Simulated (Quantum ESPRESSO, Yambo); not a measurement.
# LiBr (honeycomb monolayer): G0W0 with Yambo, start to end, part 2 of 2

Aim: the G0W0 gap of LiBr (honeycomb monolayer) on PBE with spin-orbit coupling, step by step.

Quantum ESPRESSO 7.5 and Yambo 5.3.0; PBE and many-body steps on it, plane waves. Known limits of the many-body steps: not at the basis limit.

So far. Step 3 (Bands along the symmetry lines): The gap is 5.237 eV, as in the run before at this level. Step 4 (Empty states on the mesh, 6×6×1 mesh, 364 bands): On this mesh the gap is 5.237 eV.

### 5. Conversion and set-up

This step: Yambo 5.3.0; conversion and set-up on PBE with spin-orbit coupling, plane waves, norm-conserving pseudopotentials.

The states are converted to the many-body program's format and the q mesh is built.

Command:

```
(cd o/x.save; p2y > p2y.log; mv SAVE ../..); yambo > setup.log
```

The program printed:

```text
 Yambo, version 5.3.0

 [02] CORE Variables Setup
 =========================

  [02.01] Unit cells
  ==================

  Cell kind             :  HCP
  Atoms in the cell     :  Li  Br
  number of Li atoms    :  1
  number of Br atoms    :  1

  List of atomic masses
  Mass of Li    :  6.940000
  Mass of Br    :  79.90400

  List of atomic coordinates    : [cc]
  Li1       : -0.14845E-09   4.6236       13.223      order 1
  Br1       :   4.00414   2.31179  13.23288  order 2

  Alat factors          :   8.00828   6.93538  26.45617 [a.u.]
  Direct lattice volume :   1469.39    [a.u.]
  Direct lattice vectors:  A[ 1 ]  A[ 2 ]  A[ 3 ]
   A[ 1 ]:   1.0000     -0.54495E-10   0.0000      [iru]
    8.0083     -0.37795E-09   0.0000      [cc]
   A[ 2 ]: -0.500000  1.000000  0.000000  [iru]
  -4.004141  6.935376  0.000000  [cc]
   A[ 3 ]:  0.000000  0.000000  1.000000  [iru]
    0.00000   0.00000  26.45617  [cc]

  Recip. lattice volume :  0.168812 [a.u.]
  Recip. lattice vectors:  B[ 1 ]  B[ 2 ]  B[ 3 ]
   B[ 1 ]:  1.000000  0.500000  0.000000  [iku]
   0.784586  0.452981 -0.000000  [cc]
   B[ 2 ]:  0.54495E-10   1.0000       0.0000      [iku]
   0.42756E-10  0.90596      -0.0000      [cc]
   B[ 3 ]:  0.000000  0.000000  1.000000  [iku]
  -0.000000 -0.000000  0.237494  [cc]

  [02.02] Symmetries
  ==================

  Inversion symmetry    : yes
  Spatial inversion     : no
  Inversion index       :   7
  K-space Time-reversal : yes
  Magnetic symmetries   : no
  Time-reversal derived K-space symmetries:   7  12
  Group table correct   : yes
  Symmetries units      :  [cc]

   [S  1]:   1.0000      0.72287E-27   0.0000      0.19968E-16   1.0000       0.0000       0.0000       0.0000       1.0000
   [S  2]: -0.500000  0.866025  0.000000 -0.866025 -0.500000  0.000000  0.000000  0.000000  1.000000
   [S  3]: -0.500000 -0.866025  0.000000  0.866025 -0.500000  0.000000  0.000000  0.000000  1.000000
   [S  4]:  -1.0000      0.94389E-10   0.0000      0.10899E-09   1.0000       0.0000       0.0000       0.0000       1.0000
   [S  5]:  0.500000  0.866025  0.000000  0.866025 -0.500000  0.000000  0.000000  0.000000  1.000000
   [S  6]:  0.500000 -0.866025  0.000000 -0.866025 -0.500000  0.000000  0.000000  0.000000  1.000000
   [S* 7]:  -1.0000     -0.72287E-27  -0.0000     -0.19968E-16  -1.0000      -0.0000      -0.0000      -0.0000      -1.0000
   [S* 8]:  0.500000 -0.866025 -0.000000  0.866025  0.500000 -0.000000 -0.000000 -0.000000 -1.000000
   [S* 9]:  0.500000  0.866025 -0.000000 -0.866025  0.500000 -0.000000 -0.000000 -0.000000 -1.000000
   [S*10]:   1.0000     -0.94389E-10  -0.0000     -0.10899E-09  -1.0000      -0.0000      -0.0000      -0.0000      -1.0000
   [S*11]: -0.500000 -0.866025 -0.000000 -0.866025  0.500000 -0.000000 -0.000000 -0.000000 -1.000000
   [S*12]: -0.500000  0.866025 -0.000000  0.866025  0.500000 -0.000000 -0.000000 -0.000000 -1.000000

  [02.03] Reciprocal space
[...]
K/Q-points units:
  rlu = crystal or reduced units; cc = cartesian coordinates; iku = interal k-units

  K [1]          [rlu]:  0.000000  0.000000  0.000000
         WF components:  16381
  K [2]          [rlu]:  0.94055E-27  0.16667       0.0000
         WF components:  16411
  K [3]          [rlu]: -0.47971E-26  0.33333       0.0000
         WF components:  16455
  K [4]          [rlu]:  0.87573E-26 -0.50000       0.0000
         WF components:  16436
  K [5]          [rlu]:  0.166667  0.166667  0.000000
         WF components:  16431
  K [6]          [rlu]:  0.166667  0.333333  0.000000
         WF components:  16453
  K [7]          [rlu]:  0.333333  0.333333  0.000000
         WF components:  16479

  [02.05] Energies & Occupations
  ==============================

  [X] === General ===
  [X] Electronic Temperature                        :  0.000000  0.000000 [eV K]
  [X] Bosonic    Temperature                        :  0.000000  0.000000 [eV K]
  [X] Finite Temperature mode                       : no
  [X] El. density                                   :  0.91852E+23 [cm-3]
  [X] Fermi Level                                   : -4.953323 [eV]

  [X] === Gaps and Widths ===
  [X] Conduction Band Min                           :  5.237113 [eV]
  [X] Valence Band Max                              :  0.000000 [eV]
  [X] Filled Bands                                  :  20
  [X] Empty Bands                                   :    21   364
  [X] Direct Gap                                    :  5.295379 [eV]
  [X] Direct Gap localized at k                     :  1
  [X] Indirect Gap                                  :  5.237113 [eV]
  [X] Indirect Gap between kpts                     :   7   1
  [X] Last valence band width                       :  0.223523 [eV]
  [X] 1st conduction band width                     :  2.036924 [eV]

  E @ K [1]:  [eV]
  -58.90138 -58.90138 -58.84936 -58.84936 -57.82775 -57.82775 -57.78177 -57.78177
[...]
occ @ K [1]
[...]
E @ K [2]:  [eV]
[...]
occ @ K [2]
[...]
E @ K [3]:  [eV]
[...]
occ @ K [3]
[...]
E @ K [4]:  [eV]
[...]
occ @ K [4]
[...]
E @ K [5]:  [eV]
[...]
occ @ K [5]
[...]
E @ K [6]:  [eV]
[...]
occ @ K [6]
[...]
E @ K [7]:  [eV]
[...]
occ @ K [7]
[...]
0.000000  0.000000  0.000000  0.000000  0.000000  0.000000  0.000000  0.000000
   0.000000  0.000000  0.000000  0.000000  0.000000  0.000000  0.000000  0.000000

 [03] Transferred momenta grid and indexing
 ==========================================

 IBZ Q-points                                      :   7
 BZ  Q-points                                      :   36

 K/Q-points units:
 rlu = crystal or reduced units; cc = cartesian coordinates; iku = interal k-units

 Q [1]          [rlu]:  0.000000  0.000000  0.000000
 Q [2]          [rlu]:  0.38429E-17  0.16667       0.0000
 Q [3]          [rlu]:  0.76857E-17  0.33333       0.0000
 Q [4]          [rlu]: -0.11529E-16 -0.50000       0.0000
 Q [5]          [rlu]:  0.166667  0.166667  0.000000
 Q [6]          [rlu]:  0.166667  0.333333  0.000000
 Q [7]          [rlu]:  0.333333  0.333333  0.000000

  [03.01] X indexes
  =================

   [03.01.01] Sigma indexes
   ========================

 [06] Game Over & Game summary
```

### 6. Screening and self-energy, 6×6×1 mesh, 364 bands, screening to 142.9 eV

Now the one-shot GW correction: screening in the RPA, then the self-energy of the levels asked for.

This step: G0W0 on PBE with spin-orbit coupling, plane waves, norm-conserving pseudopotentials.

gw3.in reads:

```
HF_and_locXC
gw0
dyson
ppa
em1d
rim_cut
rim_w
RandQpts= 3000000
RandGvec= 100 RL
CUTGeo= "slab z"
RandGvecW= 9 RL
EXXRLvcs= 76 Ry
VXCRLvcs= 304 Ry
Chimod= "HARTREE"
% BndsRnXp
 1 | 364 |
%
NGsBlkXp= 10.5 Ry
% LongDrXp
 1 | 1 | 0 |
%
% GbndRnge
 1 | 364 |
%
DysSolver= "n"
ExtendOut
PPAPntXp= 27.21138 eV
% QPkrange
 7 | 7 | 17 | 24 |
 1 | 1 | 17 | 24 |
%
```

Command:

```
OMP_NUM_THREADS=1 mpirun -n 4 yambo -F gw3.in -J gw3 -C gw3 > gw3.log
```

The program printed:

```text
 Yambo, version 5.3.0

 [02] CORE Variables Setup
 =========================

  [... cell, symmetries and grids as in the set-up ...]

  [02.05] Energies & Occupations
  ==============================

  [X] === General ===
  [X] Electronic Temperature                        :  0.000000  0.000000 [eV K]
  [X] Bosonic    Temperature                        :  0.000000  0.000000 [eV K]
  [X] Finite Temperature mode                       : no
  [X] El. density                                   :  0.91852E+23 [cm-3]
  [X] Fermi Level                                   : -4.953323 [eV]

  [X] === Gaps and Widths ===
  [X] Conduction Band Min                           :  5.237113 [eV]
  [X] Valence Band Max                              :  0.000000 [eV]
  [X] Filled Bands                                  :  20
  [X] Empty Bands                                   :    21   364
  [X] Direct Gap                                    :  5.295379 [eV]
  [X] Direct Gap localized at k                     :  1
  [X] Indirect Gap                                  :  5.237113 [eV]
  [X] Indirect Gap between kpts                     :   7   1
  [X] Last valence band width                       :  0.223523 [eV]
  [X] 1st conduction band width                     :  2.036924 [eV]

 [03] Transferred momenta grid and indexing
 ==========================================

 IBZ Q-points                                      :   7
 BZ  Q-points                                      :   36

 K/Q-points units:
 rlu = crystal or reduced units; cc = cartesian coordinates; iku = interal k-units

 Q [1]          [rlu]:  0.000000  0.000000  0.000000
 Q [2]          [rlu]:  0.38429E-17  0.16667       0.0000
 Q [3]          [rlu]:  0.76857E-17  0.33333       0.0000
 Q [4]          [rlu]: -0.11529E-16 -0.50000       0.0000
 Q [5]          [rlu]:  0.166667  0.166667  0.000000
 Q [6]          [rlu]:  0.166667  0.333333  0.000000
 Q [7]          [rlu]:  0.333333  0.333333  0.000000

 [04] Coloumb potential Random Integration (RIM)
 ===============================================

 Performing RIM of v_slab

  [04.01] RIM initialization
  ==========================

  * Diagonal components only detected *

  8 x (sBL volume)        :  0.037514 [a.u.]
  sBZ random points       :  3000000
  Points outside the sBZ  :  24000829
  RL volume               :  0.168812 [a.u.]
  Integrated volume       :  0.168806 [a.u.]

  [04.02] RIM integrals
  =====================

  Gamma point sphere radius             :  0.035454 [a.u.]
  Points outside the sphere             :  2398884
  [Int_sBZ(q=0) 1/q^2]*(Vol_sBZ)^(-1/3) =:  7.363111
                                 should be <:  7.795600

  Summary of Coulomb integrals for non-metallic bands |Q|[au] RIM/Bare

  Q [1] 0.100000E-4 0.944521 * Q [2] 0.150994 0.945321
  Q [5] 0.261529 1.006885 * Q [3] 0.301987 1.012249
  Q [6] 0.399492 1.013943 * Q [4] 0.452981 1.012653
  Q [7] 0.523057 1.010462
  Non-periodic chartesian directions : none
  Optical renormalization            :  26.45617 [au]
  Polarizability dimension           : length

 [05] Coloumb potential CutOffslab
 =================================

 Cut directionsZ
 Slab Cutoff:Z
 Symmetry test passed : yes

 [06] Dipoles
 ============

  [06.01] Setup: observables and procedures
  =========================================

 [07] Dynamic Dielectric Matrix (PPA)
 ====================================

 [WR./gw3//ndb.pp]---------------------------------------------------------------
  Brillouin Zone Q/K grids (IBZ/BZ)                :    7   36    7   36
  RL vectors                                       :  19331 [WF]
  Coulomb cutoff potential                         : slab z
  Electronic Temperature                           :  0.000000 [K]
  Bosonic    Temperature                           :  0.000000 [K]
  PPA    diel. fun.  energies                      : Perdew, Burke & Ernzerhof(X)+Perdew, Burke & Ernzerhof(C)
  wavefunctions                                    : Perdew, Burke & Ernzerhof(X)+Perdew, Burke & Ernzerhof(C)
  Global Gauge                                     : length
  X matrix size                                    :   753
  X band range                                     :     1   364
  X e/h energy range                               : -1.000000 -1.000000 [eV]
  X Time ordering                                  : R
  X Hxc Kernel                                     : HARTREE
  X Drude frequency                                :  0.000000  0.000000
  X poles                                          :  100.0000 [o/o]
  RL vectors in the sum                            :  19331
  [r,Vnl] included                                 : yes
  Field direction                                  :  0.707107E-5  0.707107E-5   0.00000
  BZ energy Double Grid                            : no
  BZ energy DbGd points                            : 0
  BZ Q point size factor                           : -1.000000
  X Optical Averaged directions                    : none

 [08] Local Exchange-Correlation + Non-Local Fock
 ================================================

 [VXC] Plane waves :  131511
 [EXS] Plane waves :  16393

 QP @ state[ 1 ] K range:  1  1
 QP @ state[ 1 ] b range:  17  24
 QP @ state[ 2 ] K range:   7   7
 QP @ state[ 2 ] b range:  17  24

 [xc] Functional : Perdew, Burke & Ernzerhof(X)+Perdew, Burke & Ernzerhof(C)
 [xc] LIBXC used to calculate xc functional
  PP Number of Atomic Species                      :  2
  NLCC RL compoments                               :  131511
  PP Number of Atomic Species                      :  2
  NLCC RL compoments                               :  131511

 [xc] E_xc :  -14.19121 [Ha]
      E_xc :  -28.38241 [Ry]

  Local XC kind (lXC) : Perdew, Burke & Ernzerhof(X)+Perdew, Burke & Ernzerhof(C)
  Non-Local XC kind (nlXC) : Hartree-Fock

  Corrections @ K [1] :  [eV]
 <17|nlXC|17> = -18.93778  0.19194E-16 <17|lXC|17> = -13.69480  0.000000
 <18|nlXC|18> = -18.93778  0.17502E-16 <18|lXC|18> = -13.69480 -0.47204E-16
 <19|nlXC|19> = -19.50619  0.12919E-16 <19|lXC|19> = -14.32322 -0.19707E-16
 <20|nlXC|20> = -19.50619  0.35689E-17 <20|lXC|20> = -14.32322 -0.14676E-16
 <21|nlXC|21> = -2.299803 -0.52207E-18 <21|lXC|21> = -4.918139 -0.12981E-15
 <22|nlXC|22> = -2.299803  0.54293E-18 <22|lXC|22> = -4.918139 -0.11801E-16
 <23|nlXC|23> = -1.572803  0.10283E-19 <23|lXC|23> = -3.098289  0.35403E-16
 <24|nlXC|24> = -1.572803 -0.11723E-19 <24|lXC|24> = -3.098289  0.000000

  Corrections @ K [7] :  [eV]
 <17|nlXC|17> = -19.06552  0.18171E-17 <17|lXC|17> = -13.58008 -0.23602E-15
 <18|nlXC|18> = -18.57717 -0.22439E-16 <18|lXC|18> = -13.26648  0.47204E-16
 <19|nlXC|19> = -19.06008  0.11986E-16 <19|lXC|19> = -13.68511 -0.94408E-16
 <20|nlXC|20> = -19.04515 -0.21050E-16 <20|lXC|20> = -13.67943  0.000000
 <21|nlXC|21> = -1.632100 -0.27942E-18 <21|lXC|21> = -5.065210  0.000000
 <22|nlXC|22> = -1.637882  0.20720E-18 <22|lXC|22> = -5.062124 -0.59005E-17
 <23|nlXC|23> = -1.347884  0.17985E-18 <23|lXC|23> = -4.236125  0.47204E-16
 <24|nlXC|24> = -1.352302  0.15228E-18 <24|lXC|24> = -4.230385  0.23602E-16

  [08.01] Hartree-Fock occupations report
  =======================================

  [Hartree-Fock] === General ===
  [Hartree-Fock] Electronic Temperature             :  0.000000  0.000000 [eV K]
  [Hartree-Fock] Bosonic    Temperature             :  0.000000  0.000000 [eV K]
  [Hartree-Fock] Finite Temperature mode            : no
  [Hartree-Fock] El. density                        :  0.91852E+23 [cm-3]
  [Hartree-Fock] Fermi Level                        : -4.953323 [eV]

  [Hartree-Fock] === Gaps and Widths ===
  [Hartree-Fock] Conduction Band Min                :  5.692674 [eV]
  [Hartree-Fock] Valence Band Max                   : -0.048893 [eV]
  [Hartree-Fock] Filled Bands                       :  20
  [Hartree-Fock] Empty Bands                        :    21   364
  [Hartree-Fock] Direct Gap                         :  5.916197 [eV]
  [Hartree-Fock] Direct Gap localized at k          :  2
  [Hartree-Fock] Indirect Gap                       :  5.741567 [eV]
  [Hartree-Fock] Indirect Gap between kpts          :   4   2
  [Hartree-Fock] Last valence band width            :  5.316826 [eV]
  [Hartree-Fock] 1st conduction band width          :  5.014472 [eV]

 [09] Dyson equation: Newton solver
 ==================================

  [09.01] RIM-W interpolation
  ===========================

  [WARNING] RIM-W works only for 2D semiconductors with slab cutoff
  Found compatible q grid: 2D
  q_min[ 1 ]:  0.16667      0.10994E-11   0.0000     [rlu]
   0.166667  0.083333  0.000000 [iku]
  q_min[ 2 ]:  0.38429E-17  0.16667       0.0000     [rlu]
   0.90825E-11  0.16667       0.0000     [iku]
  G-vectors :  13
  G-vectors loaded:  139
  Number of interpolated frequencies:  2

  Evaluating coefficients q = 0
  Evaluating coefficients q = 0

  [09.02] RIM-W integrals
  =======================

  8 x (sBL volume)        :  0.037514 [a.u.]
  sBZ random points       :  3000000
  Points outside the sBZ  :  24000829
  RL volume               :  0.168812 [a.u.]
  Integrated volume       :  0.168806 [a.u.]

  [09.03] RIM integrals
  =====================

  Comparison between head Wc = W - v averages: < Wc > [au] RIM-W/RIM

   < -Wc [Q = 1] > 0.624518E-2 0.290885E-5 * < -Wc [Q = 2] > 0.001951 0.001888
   < -Wc [Q = 3] > 0.443765E-3 0.437098E-3 * < -Wc [Q = 4] > 0.159904E-3 0.158016E-3
   < -Wc [Q = 5] > 0.624516E-3 0.615617E-3 * < -Wc [Q = 6] > 0.226079E-3 0.223951E-3
   < -Wc [Q = 7] > 0.115084E-3 0.114618E-3

  Comparison between head Wc = W - v averages: < Wc > [au] RIM-W/RIM

   < -Wc [G = 1,G`=0] > 0.624518E-2 0.290885E-5 * < -Wc [G = 2,G`=0] >-0.716994E-3  0.00000
   < -Wc [G = 3,G`=0] >-0.716994E-3  0.00000 * < -Wc [G = 4,G`=0] > 0.499740E-4  0.00000
   < -Wc [G = 5,G`=0] > 0.499740E-4  0.00000 * < -Wc [G = 6,G`=0] >-0.340756E-4  0.00000
   < -Wc [G = 7,G`=0] >-0.340756E-4  0.00000 * < -Wc [G = 8,G`=0] >-0.600428E-6  0.00000
   < -Wc [G = 9,G`=0] >-0.287149E-5  0.00000 * < -Wc [G = 10,G`=0] >-0.638606E-6  0.00000
   < -Wc [G = 11,G`=0] >-0.634798E-6  0.00000 * < -Wc [G = 12,G`=0] >-0.296125E-5  0.00000
   < -Wc [G = 13,G`=0] >-0.687674E-6  0.00000

 [10] G0W0 (W PPA)
 =================

 [  GW  ] Bands range     :     1   364
 [GW/PPA] G damping       :  0.100000 [eV]

 QP @ state[ 1 ] K range:  1  1
 QP @ state[ 1 ] b range:  17  24
 QP @ state[ 2 ] K range:   7   7
 QP @ state[ 2 ] b range:  17  24

  Sc/G bands                                       :     1   364
  Sc/G damping                                     :  0.100000 ev
  Sc bands terminator                              : no
  Sx RL components                                 :  16393

  QP @ state[ 1 ] K range                          :  1  1
  QP @ state[ 1 ] b range                          :  17  24
  QP @ state[ 2 ] K range                          :   7   7
  QP @ state[ 2 ] b range                          :  17  24
  GF energies kind                                 : Perdew, Burke & Ernzerhof(X)+Perdew, Burke & Ernzerhof(C)
  GF WF`s kind                                     : Perdew, Burke & Ernzerhof(X)+Perdew, Burke & Ernzerhof(C)
  Xs energies kind                                 : Perdew, Burke & Ernzerhof(X)+Perdew, Burke & Ernzerhof(C)
  Xs WF`s kind                                     : Perdew, Burke & Ernzerhof(X)+Perdew, Burke & Ernzerhof(C)

 [14] Game Over & Game summary
```

This step gave:

```
G0W0 gap on the points computed              : 9.664 eV
starting gap on the mesh                     : 5.237 eV
k of the valence top                         : 0, 0, 0
k of the conduction bottom                   : 0, 0, 0
least direct G0W0 gap on the computed points : 9.664 eV
Z at the valence top                         : 0.8516
Z at the conduction bottom                   : 0.9174
```

The gap on the mesh goes from 5.24 eV to 9.66 eV, a correction of +4.43 eV.

Limits: finite bands, cutoff and mesh. v1 is the top filled band, c1 the lowest empty one. The levels before and after the correction (eV, zero at the valence-band top of each column):

```
           conduction bottom  valence top
Kohn-Sham               5.24         0.00
     G0W0               9.66         0.00
```

```
             level  energy (eV)
Kohn-Sham  Γ v4-v3       -0.238
Kohn-Sham  Γ v2-v1       -0.058
Kohn-Sham  Γ c1-c2        5.237
Kohn-Sham  Γ c3-c4        6.667
     G0W0  Γ v4-v3       -0.230
     G0W0  Γ v2-v1        0.000
     G0W0  Γ c1-c2        9.664
     G0W0  Γ c3-c4       10.691
```

### 7. Where the time went

Times are wall times on the hardware named with each run, good to a factor of about two.

```
                          step     time  memory (GiB)
                  ground state     68 s           1.3
bands along the symmetry lines     71 s          0.82
      empty states on the mesh  6.5 min           4.2
```

### 8. Results

```
PBE gap              : 5.24 eV, indirect
G0W0 gap on the mesh : 9.66 eV
GW settings          : 6×6×1 mesh, 364 bands, screening to 142.9 eV, Godby-Needs plasmon pole
known limits         : not at the basis limit
```

G0W0 moves the gap on the mesh from 5.24 eV to 9.66 eV (+4.43 eV), with Z of 0.85 and 0.92 at the edges. Only 2 of the mesh's irreducible points were corrected, so a valley elsewhere could overtake. The dearest step here is «screening and self-energy». Bands and cutoff are finite, so the gap is not at the basis limit. The miss can reach some tenths of an eV and take either sign; the mesh is an error of its own. In the G0W0 run levels were corrected at 2 k points alone, so a gap called «on the mesh» is the least over those, and an edge elsewhere would be missed.

[Paths, hosts, dates, memory and timing lines, banners, echoed tables and standing remarks are left out of the program output.]

[Logs are printed without paths, hosts, clocks, repeated set-up lines and the standing remarks that a program may print on its own settings, such as how far it seeks lower states.]

[Runs of the session that timed out or met a known fault of the program may be left out.]

[Hosts, paths, dates, database ids (printed as entryN), source tags and the programs' standing remarks are cut or masked in the printed files.]
